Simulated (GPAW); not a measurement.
# Screening of a field by 2H-CrOSe monolayer, part 2 of 3

How does 2H-CrOSe monolayer screen a perpendicular field?

GPAW 26.7.0; GPAW, PAW setups; layer in a repeated cell with vacuum, relaxation of atoms and in-plane cell (the session's first sound run).

So far, dipole along the normal (e·Å): step 2 (relaxation) -0.147; step 3 (plane waves, PBE) -0.111.

## Step 4: Field on

Level of this step: GPAW, PAW setups; slab in vacuum (GPAW).

A uniform field along the normal polarises the slab; the atoms stay fixed, so this is the electronic response alone.

Input file run.py:

```python
import json
import numpy as np
from ase import Atoms
from gpaw import GPAW, PW
from gpaw.external import ConstantElectricField

slab = Atoms(
    ['Se', 'Cr', 'O'],
    positions=[
        [-0.00000, 1.68667, 8.00000],
        [0.00000, 0.00000, 9.72979],
        [-0.00000, 1.68667, 10.73150]],
    cell=[[2.9214, -0.0, 0.0], [-1.4607, 2.53001, 0.0], [0.0, 0.0, 18.7315]],
    pbc=[True, True, False])

slab.calc = GPAW(mode=PW(500), xc='PBE', kpts={'size': (12, 12, 1), 'gamma': True},
                 occupations={'name': 'fermi-dirac', 'width': 0.05}, nbands='160%',
                 convergence={'density': 1e-05}, maxiter=200,
                 poissonsolver={'dipolelayer': 'xy'},
                 external=ConstantElectricField(-0.2, [0, 0, 1]),
                 symmetry={'tolerance': 1e-3}, txt='slab.txt')
result = {}
energy = slab.get_potential_energy()
fermi = slab.calc.get_fermi_level()
v = slab.calc.get_electrostatic_potential().mean((0, 1)) - fermi
n = slab.calc.get_pseudo_density().mean((0, 1))
L = slab.cell[2, 2]
z = np.arange(len(v)) * L / len(v)
low, high = slab.positions[:, 2].min(), slab.positions[:, 2].max()
below, above = np.interp([low - 5.8, high + 5.8], z, v)
slopes = [np.interp(x, z, np.gradient(v, z)) for x in (low - 5.8, high + 5.8)]
eps = np.array([[slab.calc.get_eigenvalues(k, s) for k in range(len(slab.calc.get_ibz_k_points()))]
                for s in range(slab.calc.get_number_of_spins())]) - fermi
top, bottom = eps[eps < 0].max(), eps[eps > 0].min()
dipole = slab.get_dipole_moment()[2]
print(f'energy {energy:.4f} eV, Fermi level {fermi:.4f} eV, dipole {dipole:.5f} e A')
print(f'potential 5.8 A off the faces, from the Fermi level: lower {below:.4f} eV, upper {above:.4f} eV')
print(f'slope of the potential there: lower {slopes[0]:.5f}, upper {slopes[1]:.5f} eV/A')
print(f'nearest levels on the mesh: {top:.4f} and {bottom:.4f} eV')
print('magnetic moment', round(slab.get_magnetic_moment(), 3))
result.update(energy=energy, fermi=fermi, dipole=dipole, below=below, above=above, slopes=slopes, edges=[top, bottom],
              z=z.tolist(), v=v.tolist(), n=n.tolist(), positions=slab.positions.tolist(),
              forces=slab.get_forces(apply_constraint=False).tolist(), moments=slab.get_magnetic_moments().tolist())
json.dump(result, open('result.json', 'w'))
```

Run with:

```sh
OMP_NUM_THREADS=1 OPENBLAS_NUM_THREADS=1 python run.py
```

Log:

```text
energy -20.2701 eV, Fermi level -1.2823 eV, dipole -0.14801 e A
potential 5.8 A off the faces, from the Fermi level: lower 3.4247 eV, upper 7.0474 eV
slope of the potential there: lower 0.00047, upper -0.00012 eV/A
nearest levels on the mesh: -0.0429 and 0.0395 eV
magnetic moment 0.0
```

The job ended after 2 min (1 thread of Intel Xeon Platinum 8259CL at 2.50GHz (Skylake/Cascade Lake), shared host; peak memory 0.31 GiB).

Numbers from this step:

```
dipole along the normal                                         : -0.1480 e·Å
levels nearest the Fermi level on the mesh                      : -0.04289, 0.03947 eV from the Fermi level
potential below the slab, the applied field's own ramp left out : 3.425 eV from the Fermi level
potential above the slab, the applied field's own ramp left out : 7.047 eV from the Fermi level
```

Electrostatic potential energy of an electron (without an applied field's), less the Fermi level, planar mean against z:

```
z (Å)  electrostatic potential energy of an electron (without an applied field's), less the Fermi level, planar mean (eV)
  0.0                                                                                                                5.24
  0.5                                                                                                                3.42
  1.0                                                                                                                3.42
  1.5                                                                                                                3.42
  2.0                                                                                                                3.42
  2.5                                                                                                                3.42
  3.0                                                                                                                3.42
  3.5                                                                                                                3.42
  4.0                                                                                                                3.42
  4.5                                                                                                                3.42
  5.0                                                                                                                3.42
  5.5                                                                                                                3.39
  6.0                                                                                                                3.27
  6.5                                                                                                                2.69
  7.0                                                                                                             0.00392
  7.5                                                                                                               -11.0
  8.0                                                                                                               -28.6
  8.5                                                                                                               -11.7
  9.0                                                                                                               -5.70
  9.5                                                                                                               -15.4
 10.0                                                                                                               -14.4
 10.5                                                                                                               -10.0
 11.0                                                                                                               -3.60
 11.5                                                                                                                5.42
 12.0                                                                                                                6.79
 12.5                                                                                                                7.00
 13.0                                                                                                                7.04
 13.5                                                                                                                7.04
 14.0                                                                                                                7.05
 14.5                                                                                                                7.05
 15.0                                                                                                                7.05
 15.5                                                                                                                7.05
 16.0                                                                                                                7.05
 16.5                                                                                                                7.05
 17.0                                                                                                                7.05
 17.5                                                                                                                7.05
 18.0                                                                                                                7.05
 18.5                                                                                                                6.39
```

The dipole is now -0.148 e Å, against -0.11 in the run without a field.

## Step 5: In a field

run.py: that of step 4 with these lines changed.

```diff
@@ -19,3 +19,3 @@
                  poissonsolver={'dipolelayer': 'xy'},
-                 external=ConstantElectricField(-0.2, [0, 0, 1]),
+                 external=ConstantElectricField(-0.1, [0, 0, 1]),
                  symmetry={'tolerance': 1e-3}, txt='slab.txt')
```

Log:

```text
energy -20.2561 eV, Fermi level -1.3057 eV, dipole -0.12960 e A
potential 5.8 A off the faces, from the Fermi level: lower 3.6816 eV, upper 6.8537 eV
slope of the potential there: lower 0.00047, upper -0.00012 eV/A
nearest levels on the mesh: -0.0438 and 0.0384 eV
magnetic moment 0.0
```

Run time: 1.8 min. Hardware: 1 thread; peak memory 0.32 GiB.

This step gave:

| Property | Result |
| --- | --- |
| dipole along the normal | -0.1296 e·Å |
| levels nearest the Fermi level on the mesh | -0.04376, 0.03836 eV from the Fermi level |
| potential below the slab, the applied field's own ramp left out | 3.682 eV from the Fermi level |
| potential above the slab, the applied field's own ramp left out | 6.854 eV from the Fermi level |

The electrostatic potential energy of an electron (without an applied field's), less the Fermi level, planar mean by z:

```
z (Å)  electrostatic potential energy of an electron (without an applied field's), less the Fermi level, planar mean (eV)
  0.0                                                                                                                5.27
  0.5                                                                                                                3.68
  1.0                                                                                                                3.68
  1.5                                                                                                                3.68
  2.0                                                                                                                3.68
  2.5                                                                                                                3.68
  3.0                                                                                                                3.68
  3.5                                                                                                                3.68
  4.0                                                                                                                3.68
  4.5                                                                                                                3.68
  5.0                                                                                                                3.67
  5.5                                                                                                                3.65
  6.0                                                                                                                3.52
  6.5                                                                                                                2.93
  7.0                                                                                                               0.221
  7.5                                                                                                               -10.8
  8.0                                                                                                               -28.4
  8.5                                                                                                               -11.6
  9.0                                                                                                               -5.67
  9.5                                                                                                               -15.4
 10.0                                                                                                               -14.4
 10.5                                                                                                               -10.2
 11.0                                                                                                               -3.75
 11.5                                                                                                                5.24
 12.0                                                                                                                6.61
 12.5                                                                                                                6.81
 13.0                                                                                                                6.84
 13.5                                                                                                                6.85
 14.0                                                                                                                6.85
 14.5                                                                                                                6.85
 15.0                                                                                                                6.85
 15.5                                                                                                                6.85
 16.0                                                                                                                6.85
 16.5                                                                                                                6.85
 17.0                                                                                                                6.85
 17.5                                                                                                                6.85
 18.0                                                                                                                6.85
 18.5                                                                                                                6.28
```

The dipole is now -0.130 e Å, against -0.11 in the run without a field.

## Step 6: Field on

run.py: that of step 5 with these lines changed.

```diff
@@ -19,3 +19,3 @@
                  poissonsolver={'dipolelayer': 'xy'},
-                 external=ConstantElectricField(-0.1, [0, 0, 1]),
+                 external=ConstantElectricField(-0.05, [0, 0, 1]),
                  symmetry={'tolerance': 1e-3}, txt='slab.txt')
```

Log:

```text
energy -20.2499 eV, Fermi level -1.3177 eV, dipole -0.12039 e A
potential 5.8 A off the faces, from the Fermi level: lower 3.8106 eV, upper 6.7571 eV
slope of the potential there: lower 0.00047, upper -0.00012 eV/A
nearest levels on the mesh: -0.0442 and 0.0378 eV
magnetic moment 0.0
```

Run time: 1.9 min. Hardware: 1 thread; peak memory 0.32 GiB.

Table of electrostatic potential energy of an electron (without an applied field's), less the Fermi level, planar mean by z:

```
z (Å)  electrostatic potential energy of an electron (without an applied field's), less the Fermi level, planar mean (eV)
  0.0                                                                                                                5.28
  0.5                                                                                                                3.81
  1.0                                                                                                                3.81
  1.5                                                                                                                3.81
  2.0                                                                                                                3.81
  2.5                                                                                                                3.81
  3.0                                                                                                                3.81
  3.5                                                                                                                3.81
  4.0                                                                                                                3.81
  4.5                                                                                                                3.81
  5.0                                                                                                                3.80
  5.5                                                                                                                3.77
  6.0                                                                                                                3.64
  6.5                                                                                                                3.05
  7.0                                                                                                               0.330
  7.5                                                                                                               -10.7
  8.0                                                                                                               -28.4
  8.5                                                                                                               -11.6
  9.0                                                                                                               -5.65
  9.5                                                                                                               -15.4
 10.0                                                                                                               -14.5
 10.5                                                                                                               -10.2
 11.0                                                                                                               -3.83
 11.5                                                                                                                5.15
 12.0                                                                                                                6.51
 12.5                                                                                                                6.71
 13.0                                                                                                                6.75
 13.5                                                                                                                6.75
 14.0                                                                                                                6.76
 14.5                                                                                                                6.76
 15.0                                                                                                                6.76
 15.5                                                                                                                6.76
 16.0                                                                                                                6.76
 16.5                                                                                                                6.76
 17.0                                                                                                                6.76
 17.5                                                                                                                6.76
 18.0                                                                                                                6.76
 18.5                                                                                                                6.23
```

(Continued in part 3 of 3.)

[Logs are printed without paths, hosts, clocks, repeated set-up lines and the standing remarks that a program may print on its own settings, such as how far it seeks lower states.]

[Hosts, paths, dates, database ids (printed as entryN), source tags and the programs' standing remarks are cut or masked in the printed files.]
